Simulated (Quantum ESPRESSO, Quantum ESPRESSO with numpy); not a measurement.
# Band extrema and thermoelectric coefficients of CdF2 (invented, CdI2 type), part 5 of 5

Aim: where do the bands of CdF2 (invented, CdI2 type) have their extrema, how heavy are electrons and holes, and what Seebeck coefficient follows?

Quantum ESPRESSO 7.5; DFT PBE, scalar-relativistic, plane waves, GBRV ultrasoft pseudopotentials.

So far, gap on the ground-state mesh (eV): step 2 (a first look on a coarse mesh) 3.17; step 3 (relaxing the structure) 3.25. The relaxed cell has a = 3.547, c = 4.636 Å (conventional setting).

## (7) Effective masses

Central differences along 13 directions give the curvature at each extremum. Two step lengths are used, which the caption names.

Contents of bands.in:

```
&control
  verbosity = 'high'
   calculation = 'bands'
   prefix = 'x'
   outdir = './tmp'
   pseudo_dir = './pseudo'
/
&system
  nbnd = 22
   ibrav = 0
   nat = 3
   ntyp = 2
   ecutwfc = 45.0
   ecutrho = 270.0
   occupations = 'fixed'
/
&electrons
  diago_full_acc = .true.
  diago_thr_init = 1.0d-9
   conv_thr = 1.0d-12
   mixing_beta = 0.7
   electron_maxstep = 100
/
ATOMIC_SPECIES
 Cd    112.4140  Cd.upf
 F      18.9984  F.upf
CELL_PARAMETERS angstrom
     3.546731474    0.000000000    0.000000000
    -1.773365737    3.071559557    0.000000000
     0.000000000    0.000000000    4.636120192
ATOMIC_POSITIONS crystal
 Cd     0.000000000   0.000000000   0.000000000
 F      0.333333333   0.666666667   0.216182014
 F      0.666666667   0.333333333   0.783817986
K_POINTS crystal
 159
   0.000000000  0.000000000  0.000000000 1
   0.004515839 -0.002257919  0.000000000 1
   0.000000000  0.003910831  0.000000000 1
   0.000000000  0.000000000  0.005902892 1
   0.003193180  0.001168785  0.000000000 1
   0.003193180 -0.004361965  0.000000000 1
   0.003193180 -0.001596590  0.004173975 1
   0.003193180 -0.001596590 -0.004173975 1
      [... 151 more points cut here ...]
```

On the command line:

```bash
OMP_NUM_THREADS=1 mpirun -n 4 pw.x -nk 4 -in bands.in > bands.out
```

The log of the run:

```text
[banner, memory and clock lines left out]
Program PWSCF v.7.5

     Atomic positions and unit cell read from directory:
     ./tmp/x.save/

     Message from routine setup:
     using ibrav=0 with symmetry is DISCOURAGED, use correct ibrav instead

     G-vector sticks info

     bravais-lattice index     =            0
     lattice parameter (alat)  =       6.7024  a.u.
     unit-cell volume          =     340.8306 (a.u.)^3
     number of atoms/cell      =            3
     number of atomic types    =            2
     number of electrons       =        26.00
     number of Kohn-Sham states=           22
     kinetic-energy cutoff     =      45.0000  Ry
     charge density cutoff     =     270.0000  Ry
     Exchange-correlation=  SLA  PW   PBX  PBC
                           (   1   4   3   4   0   0   0)

     celldm(1)=   6.702351  celldm(2)=   0.000000  celldm(3)=   0.000000
     celldm(4)=   0.000000  celldm(5)=   0.000000  celldm(6)=   0.000000

     crystal axes: (cart. coord. in units of alat)
               a(1) = (   1.000000   0.000000   0.000000 )
               a(2) = (  -0.500000   0.866025   0.000000 )
               a(3) = (   0.000000   0.000000   1.307153 )

     reciprocal axes: (cart. coord. in units 2 pi/alat)
               b(1) = (  1.000000  0.577350 -0.000000 )
               b(2) = (  0.000000  1.154701  0.000000 )
               b(3) = (  0.000000 -0.000000  0.765021 )

     PseudoPot. # 1 for Cd read from file:
     ./pseudo/Cd.upf
     Pseudo is Ultrasoft + core correction, Zval = 12.0
     Using radial grid of  889 points,  6 beta functions with:
                l(1) =   0
                l(2) =   0
                l(3) =   1
                l(4) =   1
                l(5) =   2
                l(6) =   2
     Q(r) pseudized with  6 coefficients,  rinner =    1.000   1.000   1.000
                                                       1.000   1.000

     PseudoPot. # 2 for F  read from file:
     ./pseudo/F.upf
     Pseudo is Ultrasoft, Zval =  7.0
     Using radial grid of  799 points,  4 beta functions with:
                l(1) =   0
                l(2) =   0
                l(3) =   1
                l(4) =   1
     Q(r) pseudized with  8 coefficients,  rinner =    0.950   0.950   0.950

     atomic species   valence    mass     pseudopotential
     Cd               12.00   112.41400     Cd( 1.00)
     F                 7.00    18.99840     F ( 1.00)

     12 Sym. Ops., with inversion, found

   Cartesian axes

     site n.     atom                  positions (alat units)
         1        Cd     tau(   1) = (   0.0000000   0.0000000   0.0000000  )
         2        F      tau(   2) = (  -0.0000000   0.5773503   0.2825829  )
         3        F      tau(   3) = (   0.5000000   0.2886751   1.0245699  )

   Crystallographic axes

     site n.     atom                  positions (cryst. coord.)
         1        Cd     tau(   1) = (  0.0000000  0.0000000  0.0000000  )
         2        F      tau(   2) = (  0.3333333  0.6666667  0.2161820  )
         3        F      tau(   3) = (  0.6666667  0.3333333  0.7838180  )

     number of k points=   159
                       cart. coord. in units 2pi/alat
        k(    1) = (   0.0000000   0.0000000   0.0000000), wk =   0.0125786
        k(    2) = (   0.0045158   0.0000000   0.0000000), wk =   0.0125786
        k(    3) = (   0.0000000   0.0045158   0.0000000), wk =   0.0125786
        k(    4) = (   0.0000000   0.0000000   0.0045158), wk =   0.0125786
        k(    5) = (   0.0031932   0.0031932   0.0000000), wk =   0.0125786
        k(    6) = (   0.0031932  -0.0031932   0.0000000), wk =   0.0125786
        [...]

                       cryst. coord.
        k(    1) = (   0.0000000   0.0000000   0.0000000), wk =   0.0125786
        k(    2) = (   0.0045158  -0.0022579   0.0000000), wk =   0.0125786
        k(    3) = (   0.0000000   0.0039108   0.0000000), wk =   0.0125786
        k(    4) = (   0.0000000   0.0000000   0.0059029), wk =   0.0125786
        k(    5) = (   0.0031932   0.0011688   0.0000000), wk =   0.0125786
        k(    6) = (   0.0031932  -0.0043620   0.0000000), wk =   0.0125786
        [...]

     Dense  grid:    25539 G-vectors     FFT dimensions: (  36,  36,  45)

     Smooth grid:    13867 G-vectors     FFT dimensions: (  30,  30,  40)

     Dynamical RAM for                 wfc:       0.58 MB

     Dynamical RAM for     wfc (w. buffer):       0.58 MB

     Dynamical RAM for           str. fact:       0.78 MB

     Dynamical RAM for           local pot:       0.00 MB

     Dynamical RAM for          nlocal pot:       0.90 MB

     Dynamical RAM for                qrad:       2.64 MB

     Dynamical RAM for          rho,v,vnew:       2.50 MB

     Dynamical RAM for           G-vectors:       1.57 MB

     Dynamical RAM for          h,s,v(r/c):       0.09 MB

     Dynamical RAM for          <psi|beta>:       0.01 MB

     Dynamical RAM for                 psi:       1.17 MB

     Dynamical RAM for                hpsi:       1.17 MB

     Dynamical RAM for                spsi:       1.17 MB

     Dynamical RAM for      wfcinit/wfcrot:       1.18 MB

     Dynamical RAM for           addusdens:      18.61 MB

     The potential is recalculated from file :
     ./tmp/x.save/charge-density

     negative rho (up, down):  2.247E-02 0.000E+00
     Starting wfcs are   17 randomized atomic wfcs +    5 random wfcs

     Band Structure Calculation
     Davidson diagonalization with overlap

     Computing kpt #:     1  of    40 on this pool

     Computing kpt #:     2  of    40 on this pool

     Computing kpt #:     3  of    40 on this pool

     Computing kpt #:     4  of    40 on this pool

     Computing kpt #:     5  of    40 on this pool

     Computing kpt #:     6  of    40 on this pool

     Computing kpt #:     7  of    40 on this pool

     Computing kpt #:     8  of    40 on this pool

     Computing kpt #:     9  of    40 on this pool

     Computing kpt #:    10  of    40 on this pool

     Computing kpt #:    11  of    40 on this pool

     Computing kpt #:    12  of    40 on this pool

     Computing kpt #:    13  of    40 on this pool

     Computing kpt #:    14  of    40 on this pool

     Computing kpt #:    15  of    40 on this pool

     Computing kpt #:    16  of    40 on this pool

[...]
Computing kpt #:    33  of    40 on this pool

     Computing kpt #:    34  of    40 on this pool

     Computing kpt #:    35  of    40 on this pool

     Computing kpt #:    36  of    40 on this pool

     Computing kpt #:    37  of    40 on this pool

     Computing kpt #:    38  of    40 on this pool

     Computing kpt #:    39  of    40 on this pool

     Computing kpt #:    40  of    40 on this pool

     ethr =  1.00E-09,  avg # of iterations = 36.3

     End of band structure calculation

          k = 0.0000 0.0000 0.0000 (  1729 PWs)   bands (ev):

   -18.5715 -18.0641  -3.7800  -3.7800  -3.4345  -2.8040  -2.8040   0.0144
     0.4950   0.4950   1.1298   1.6199   1.6199   4.9344  10.8067  14.5291
    16.5025  16.5025  21.1097  21.5426  22.1369  22.1369

          k = 0.0045 0.0000 0.0000 (  1729 PWs)   bands (ev):

   -18.5715 -18.0641  -3.7799  -3.7799  -3.4344  -2.8041  -2.8041   0.0142
     0.4949   0.4950   1.1298   1.6197   1.6198   4.9349  10.8071  14.5291
    16.5011  16.5026  21.1112  21.5338  22.1371  22.1460

          k = 0.0000 0.0045 0.0000 (  1729 PWs)   bands (ev):

   -18.5715 -18.0641  -3.7799  -3.7799  -3.4344  -2.8041  -2.8041   0.0142
     0.4949   0.4950   1.1298   1.6197   1.6198   4.9349  10.8071  14.5291
    16.5011  16.5026  21.1112  21.5338  22.1371  22.1460

          k = 0.0000 0.0000 0.0045 (  1729 PWs)   bands (ev):

   -18.5715 -18.0641  -3.7800  -3.7800  -3.4344  -2.8040  -2.8040   0.0144
     0.4950   0.4950   1.1296   1.6199   1.6199   4.9348  10.8058  14.5301
    16.5026  16.5026  21.1094  21.5433  22.1363  22.1363

     [... levels at further points cut ...]
          k = 0.0261-0.6034-0.0261 (  1735 PWs)   bands (ev):

   -18.2924 -18.2195  -3.4476  -3.4225  -2.8932  -2.6885  -2.6422  -0.9206
    -0.5059  -0.2896   0.4465   1.3572   1.6679   8.8144  10.7639  13.9919
    15.2614  16.1959  16.7716  17.6284  20.8666  24.2220

     XML data file, pseudopotentials, collected wavefunctions
```

The job ended after 20 s (4 MPI ranks of Arm Neoverse V1, shared host; peak memory 0.09 GiB).

This step gave:

```yaml
gap: 3.255 eV
least_direct_gap_at_the_extrema: 3.314 eV
```

Principal masses from central differences at 0.008 and 0.03 1/Å; none where several bands meet, where no mass tensor could be fitted or where the gap at the point is too small for a parabola; 0.04 and 0.08 1/Å away from Γ, extrapolated to zero step, since the plane-wave count jumps with k. Band extrema:

```tsv
band	point	k1	k2	k3	valleys in the zone	degeneracy	E - E_VBM (eV)	direct gap there (eV)	m1 (m_e)	m2 (m_e)	m3 (m_e)	DOS mass of one valley (m_e)	conductivity mass (m_e)	non-parabolicity (1/eV)
conduction	Γ	0	0	0	1	1	3.255	3.314	0.471	0.471	0.642	0.522	0.517	-
valence	A	0	0	-0.5	1	2	0	4.595	-	-	-	-	-	-
valence	M	0	-0.5	0	3	1	-0.0026	7.169	1.05	5.68	13.2	4.29	2.49	-
```

Cartesian directions of the cell. Directional masses, by row:

```tsv
band	point	branch from the edge	offset from the edge (eV)	m along 100 (m_e)	m along 010 (m_e)	m along 001 (m_e)	m along 110 (m_e)	m along 101 (m_e)	m along 011 (m_e)	m along 111 (m_e)
conduction	Γ	1	0	0.471	0.471	0.642	0.471	0.543	0.543	0.517
valence	A	1	0	4.44	4.44	12.4	4.44	7.3	13.8	4.47
valence	A	2	0	0.989	0.989	12.4	0.989	1.78	1.6	1.53
valence	M	1	0	1.05	8.52	7.43	1.87	1.84	13.1	2.72
```

The band alignment (eV, zero at the valence-band maximum):

```tsv
	energy (eV)
conduction Γ	3.25
valence A	0.00
valence A	0.00
valence M	0.00
```

The refined gap is 3.255 eV, within a few meV of the value on the ground-state mesh.

## (8) Transport from the interpolated bands

Boltzmann transport with one relaxation time: doping only moves the chemical potential, and τ drops out of the Seebeck and Hall coefficients.

This step: DFT PBE, scalar-relativistic, plane waves, GBRV ultrasoft pseudopotentials (Quantum ESPRESSO with numpy post-processing).

This step gave:

```
hole density-of-states mass at 300 K     : 18.1 m_e, all valleys
electron density-of-states mass at 300 K : 0.527 m_e, all valleys; rough where light
gap used                                 : 3.255 eV
```

Rigid bands, constant relaxation time; rows that the mesh does not resolve are left out; y agrees with x. Transport, by row, the first 40 of 48 rows:

```tsv
T (K)	doping (cm^-3, + holes)	mu - E_VBM (eV)	S x (uV/K)	S z (uV/K)	sigma/tau x (1/(Ω m s))	sigma/tau z (1/(Ω m s))	kappa_e/tau x (W/(m K s))	kappa_e/tau z (W/(m K s))	S² sigma/tau x (W/(m K² s))	S² sigma/tau z (W/(m K² s))	R_H, B along z (cm³/C)	Lorenz number (1e-8 V²/K²)	conductivity mass (m_e)	minority/majority carriers	mean S with tau ~ 1/DOS (uV/K)
300	-1.00e21	3.878	-17.7	-16	4.97e19	3.30e19	3.63e14	2.40e14	1.56e10	8.47e9	-0.00625	2.43	0.639	1.40e-65	-8
300	-3.00e20	3.55	-36.7	-35.5	1.64e19	1.15e19	1.17e14	8.19e13	2.20e10	1.45e10	-0.0208	2.38	0.574	1.50e-59	-21
300	-1.00e20	3.397	-72.3	-71.2	5.68e18	4.08e18	3.83e13	2.74e13	2.97e10	2.07e10	-0.0625	2.25	0.547	1.70e-56	-46.9
300	-3.00e19	3.311	-139.1	-137.8	1.74e18	1.27e18	1.07e13	7.70e12	3.37e10	2.41e10	-0.208	2.04	0.534	1.50e-54	-100.8
300	-1.00e19	3.265	-219.8	-219.2	5.86e17	4.27e17	3.38e12	2.43e12	2.83e10	2.05e10	-0.623	1.92	0.529	2.70e-53	-177.9
300	-3.00e18	3.228	-318.2	-317.7	1.76e17	1.28e17	9.90e11	7.13e11	1.78e10	1.30e10	-2.07	1.87	0.527	3.90e-52	-274.7
300	-1.00e18	3.197	-411.2	-410.8	5.88e16	4.28e16	3.28e11	2.36e11	9.94e9	7.23e9	-6.22	1.85	0.527	3.70e-51	-367.2
300	-1.00e17	3.137	-608.9	-608.5	5.88e15	4.29e15	3.26e10	2.35e10	2.18e9	1.59e9	-62.2	1.84	0.527	3.80e-49	-564.6
300	1.00e17	0.2551	1051	1058	8.25e14	1.65e14	3.18e9	8.02e8	9.12e8	1.85e8	50.9	1.31	4.66	3.90e-49	994.2
300	1.00e18	0.1956	852.6	859.8	8.25e15	1.65e15	3.18e10	8.02e9	6.00e9	1.22e9	5.09	1.31	4.66	3.90e-51	795.8
300	3.00e18	0.1672	757.9	765.2	2.48e16	4.95e15	9.54e10	2.41e10	1.42e10	2.90e9	1.7	1.31	4.66	4.30e-52	701.1
300	1.00e19	0.1361	654.2	661.5	8.25e16	1.65e16	3.18e11	8.02e10	3.53e10	7.22e9	0.509	1.32	4.66	3.90e-53	597.4
300	3.00e19	0.1076	559.6	566.9	2.47e17	4.94e16	9.53e11	2.40e11	7.74e10	1.59e10	0.17	1.32	4.66	4.30e-54	502.9
300	1.00e20	0.0762	456.1	463.6	8.21e17	1.64e17	3.17e12	8.00e11	1.71e11	3.53e10	0.051	1.32	4.68	3.80e-55	399.8
300	3.00e20	0.0471	362.3	370.2	2.44e18	4.88e17	9.44e12	2.39e12	3.20e11	6.69e10	0.017	1.32	4.72	4.10e-56	306.7
300	1.00e21	0.0137	261.4	270.5	7.87e18	1.57e18	3.07e13	7.84e12	5.38e11	1.15e11	0.00518	1.33	4.88	3.40e-57	208.7
600	-1.00e21	3.874	-34.9	-31.9	4.95e19	3.28e19	7.10e14	4.66e14	6.04e10	3.34e10	-0.00624	2.38	0.641	1.80e-32	-16.3
600	-3.00e20	3.542	-71.5	-69.4	1.62e19	1.14e19	2.20e14	1.52e14	8.30e10	5.47e10	-0.0208	2.25	0.579	3.80e-29	-44
600	-1.00e20	3.382	-130.1	-128.1	5.61e18	4.00e18	6.96e13	4.91e13	9.50e10	6.57e10	-0.0625	2.06	0.555	2.50e-27	-92.7
600	-3.00e19	3.278	-216.7	-214.8	1.71e18	1.23e18	1.98e13	1.41e13	8.03e10	5.68e10	-0.208	1.92	0.545	6.30e-26	-171.5
600	-1.00e19	3.209	-305.8	-304	5.74e17	4.14e17	6.46e12	4.59e12	5.36e10	3.82e10	-0.624	1.87	0.542	7.20e-25	-258.1
600	-3.00e18	3.142	-407.5	-405.7	1.72e17	1.24e17	1.92e12	1.36e12	2.86e10	2.05e10	-2.08	1.85	0.54	8.70e-24	-358.9
600	-1.00e18	3.084	-501.6	-499.8	5.75e16	4.15e16	6.39e11	4.54e11	1.45e10	1.04e10	-6.24	1.84	0.54	8.00e-23	-452.8
600	-1.00e17	2.964	-699.8	-698	5.75e15	4.15e15	6.38e10	4.53e10	2.82e9	2.02e9	-62.4	1.84	0.54	8.10e-21	-650.8
600	1.00e17	0.5725	1116	1151	5.33e14	1.26e14	3.03e9	1.19e9	6.64e8	1.66e8	71	1.01	7.1	8.10e-21	-
600	1.00e18	0.4534	917.8	952.3	5.33e15	1.26e15	3.03e10	1.19e10	4.49e9	1.14e9	7.1	1.01	7.1	8.10e-23	915.7
600	3.00e18	0.3966	823.1	857.7	1.60e16	3.76e15	9.08e10	3.58e10	1.08e10	2.77e9	2.37	1.01	7.1	9.00e-24	821
600	1.00e19	0.3343	719.4	753.9	5.33e16	1.26e16	3.03e11	1.19e11	2.76e10	7.13e9	0.71	1.01	7.1	8.10e-25	717.3
600	3.00e19	0.2775	624.7	659.3	1.60e17	3.76e16	9.07e11	3.58e11	6.23e10	1.64e10	0.237	1.01	7.1	9.00e-26	622.7
600	1.00e20	0.2151	521	555.6	5.32e17	1.25e17	3.02e12	1.19e12	1.44e11	3.87e10	0.0711	1.02	7.11	8.10e-27	519.3
600	3.00e20	0.1578	426.4	461.3	1.59e18	3.75e17	9.06e12	3.58e12	2.88e11	7.98e10	0.0238	1.02	7.15	8.90e-28	425.4
600	1.00e21	0.0938	322.9	358.7	5.20e18	1.24e18	3.01e13	1.19e13	5.42e11	1.59e11	0.00723	1.03	7.27	7.80e-29	324.5
900	-1.00e21	3.867	-52.1	-47.4	4.93e19	3.25e19	1.03e15	6.66e14	1.34e11	7.28e10	-0.00625	2.32	0.645	2.50e-21	-25
900	-3.00e20	3.529	-102.7	-99.5	1.61e19	1.12e19	3.10e14	2.11e14	1.69e11	1.11e11	-0.0208	2.13	0.586	6.50e-19	-66.5
900	-1.00e20	3.355	-173.3	-170.4	5.53e18	3.91e18	9.87e13	6.83e13	1.66e11	1.14e11	-0.0625	1.97	0.565	1.80e-17	-129.7
900	-3.00e19	3.228	-266.8	-264.1	1.68e18	1.20e18	2.87e13	1.99e13	1.20e11	8.35e10	-0.208	1.88	0.556	3.10e-16	-218.5
900	-1.00e19	3.132	-358.3	-355.7	5.62e17	4.02e17	9.44e12	6.58e12	7.22e10	5.08e10	-0.625	1.85	0.554	3.20e-15	-308.5
900	-3.00e18	3.035	-461	-458.3	1.69e17	1.21e17	2.82e12	1.96e12	3.59e10	2.54e10	-2.08	1.84	0.553	3.80e-14	-410.5
900	-1.00e18	2.949	-555.3	-552.6	5.63e16	4.03e16	9.39e11	6.54e11	1.74e10	1.23e10	-6.25	1.84	0.553	3.40e-13	-504.7
900	-1.00e17	2.77	-753.6	-750.9	5.64e15	4.03e15	9.38e10	6.54e10	3.20e9	2.27e9	-62.5	1.84	0.553	3.40e-11	-702.9
```

Mean of the diagonal. The Seebeck coefficient by p-type doping:

```tsv
p-type doping (cm^-3)	300 K (μV/K)	600 K (μV/K)	900 K (μV/K)
1.0e17	1053	1128	1160
1.0e18	855	929	962
3.0e18	760	835	867
1.0e19	657	731	763
3.0e19	562	636	669
1.0e20	459	532	565
3.0e20	365	438	470
1.0e21	264	335	366
```

The density of states has structure finer than the step of the table below, so its rows give means over 0.2 eV, whole bins alone (the curve runs from -1.5 to 4.74 eV). Peaks (eV: height): -1.22: 6.59, -0.34: 9.69, -0.10: 17.9.

The density of states by energy, zero at the valence-band maximum; means over each step:

```tsv
energy (eV)	density of states (states/eV/cell)
-1.4	3.67
-1.2	4.87
-1.0	3.40
-0.8	2.59
-0.6	2.20
-0.4	6.90
-0.2	7.53
0.0	4.12
0.2	0
0.4	0
0.6	0
0.8	0
1.0	0
1.2	0
1.4	0
1.6	0
1.8	0
2.0	0
2.2	0
2.4	0
2.6	0
2.8	0
3.0	0
3.2	0.00470
3.4	0.0522
3.6	0.0878
3.8	0.123
4.0	0.154
4.2	0.194
4.4	0.235
4.6	0.301
```

Settings: bands on 18×18×10 points, 1877 star functions (5 a point), sums on 90×90×60; no shift of the gap.

The thermal density-of-states mass of electrons, 0.53 mₑ, agrees with 0.52 mₑ from the curvature and the valley count.

## (9) Results

| Item | Value |
| --- | --- |
| gap | 3.255 eV, indirect |
| valence-band maximum | A |
| conduction-band minimum | Γ |
| electron masses (mₑ) | 0.471, 0.471, 0.642 |
| hole masses along [100], from the top branch down (mₑ) | 4.44, 0.989 |
| hole masses along [001], from the top branch down (mₑ) | 12.4, 12.4 |
| Seebeck coefficient at 300 K, n-type 1e19 cm⁻³ (x, y, z) | -220, -220, -219 µV/K |
| Seebeck coefficient at 300 K, p-type 1e19 cm⁻³ (x, y, z) | 654, 654, 662 µV/K |

What this shows: CdF2 (invented, CdI2 type) has an indirect gap of 3.25 eV at this level, from A to Γ, with conductivity masses of 0.52 mₑ (from the curvature) for electrons and 4.7 mₑ (thermal average) for holes. The valence top is 2-fold degenerate, so holes have several branches whose masses depend on direction. At 1e20 cm⁻³ and 300 K the power factor over τ is larger for holes, by a factor of 4.7; equal relaxation times are assumed, which favours heavy bands. Between 1e17 and 1e18 cm⁻³ the Seebeck coefficient of holes falls by 198 µV/K, the (k/e) ln 10 = 198 µV/K a decade of a non-degenerate gas. At 300 K and 1e18 cm⁻³ the holes give a Lorenz number of 1.31e-8 V²/K², against 1.86e-8 for one parabolic band: bands that are flat along one direction or narrow against kT pull it down (1.49e-8 in two dimensions). Holes this heavy tend to trap themselves as small polarons, for which band transport fails. Holes in wide-gap halides tend to trap themselves and hop, and such crystals are hard to dope, so the p-type rows are formal. Semilocal functionals usually give gaps that are too small, and light masses that are too light along with them. Spin–orbit coupling is left out, which can shift and split bands of the heavier elements. The structure was built on a prototype and is not known to exist; its stability against other structures was not tested.

[Launcher and loader lines and one remark on files are left out of these logs.]

[Logs are printed without paths, hosts, clocks, repeated set-up lines and the standing remarks that a program may print on its own settings, such as how far it seeks lower states.]

[Hosts, paths, dates, database ids (printed as entryN), source tags and the programs' standing remarks are cut or masked in the printed files.]
